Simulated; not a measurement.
## 1T-CdI2 under bismuthene, AA: gap against applied field, fitted and tested on a withheld row

System: 1T-CdI2 under bismuthene, AA, 2 I, 1 Cd and 2 Bi in the cell. Cell as run: a = 4.282, b = 4.282, c = 26.576 Å, angles 90.0, 90.0, 120.0°, 5 atoms. From the study “Stack of 1T-CdI2 under bismuthene, unshifted in a perpendicular field”.

Method: plane-wave DFT, r2SCAN-D4, built-in PAW; response to a field along the normal, atoms held. The program's warnings: xc potential rough in thin density. Semilocal functionals give gaps that are too small, and excitons are not included. Spin-orbit coupling is left out, which matters for the bands of elements this heavy.

The smaller of the gaps on the path and on the k-mesh, counted as 0 under 0.03 eV.

The table, with one value held back:

```csv
applied field (V/Å),gap (eV)
-0.05,0.4921
0,0.4478
0.05,0.4045
0.1,0.3625
0.2,?
0.3,0.2149
```

Fit the rows given and predict the gap at applied field = 0.2 V/Å.

**Law.** A field shifts band edges to first order where they sit on different layers and to second order through mixing, so the gap is fitted as a parabola in the field. In symbols, E_g = c0 + c1 F + c2 F², with gap in eV.

**Fit.** Least squares on 5 rows gives c0 = 0.447437, c1 = -0.880876 and c2 = 0.352039.

```csv
applied field (V/Å),computed,fit,computed − fit
-0.05,0.4921,0.49236,-0.00026
0,0.4478,0.44744,0.00036
0.05,0.4045,0.40427,0.00023
0.1,0.3625,0.36287,-0.00037
0.3,0.2149,0.21486,0.00004
```

The linear term is -0.881 eV per V/Å and the quadratic one 0.352 eV per (V/Å)².

**Prediction.** At applied field = 0.2 V/Å the law predicts 0.28534 eV. The computed value is 0.2840 eV, 0.00134 below the prediction (0.5 % of it). The row lies between fitted rows, so this is an interpolation. The miss is 4.8 times the rms residual of the fit, 0.00028.

Measured cost of this study's runs, whether or not they are used above (r2SCAN-D4, CdBi2I2, 5 atoms, k-mesh 12×12×1, cutoff 500 eV), all on 4 threads of Intel Xeon Platinum 8488C (Sapphire Rapids), shared host:

| run | runs | wall time |
| --- | --- | --- |
| SCF, bands and DOS | 2 | 39 s each |
| SCF and bands | 4 | 30 to 37 s each |

[Logs are printed without paths, hosts, clocks, repeated set-up lines and the standing remarks that a program may print on its own settings, such as how far it seeks lower states.]

[Hosts, paths, dates, database ids (printed as entryN), source tags and the programs' standing remarks are cut or masked in the printed files.]

[Maps of the electrostatic potential energy from the program leave out the sawtooth potential of an applied field or a dipole correction, so their vacuum need not be flat; planar profiles and work functions include it.]
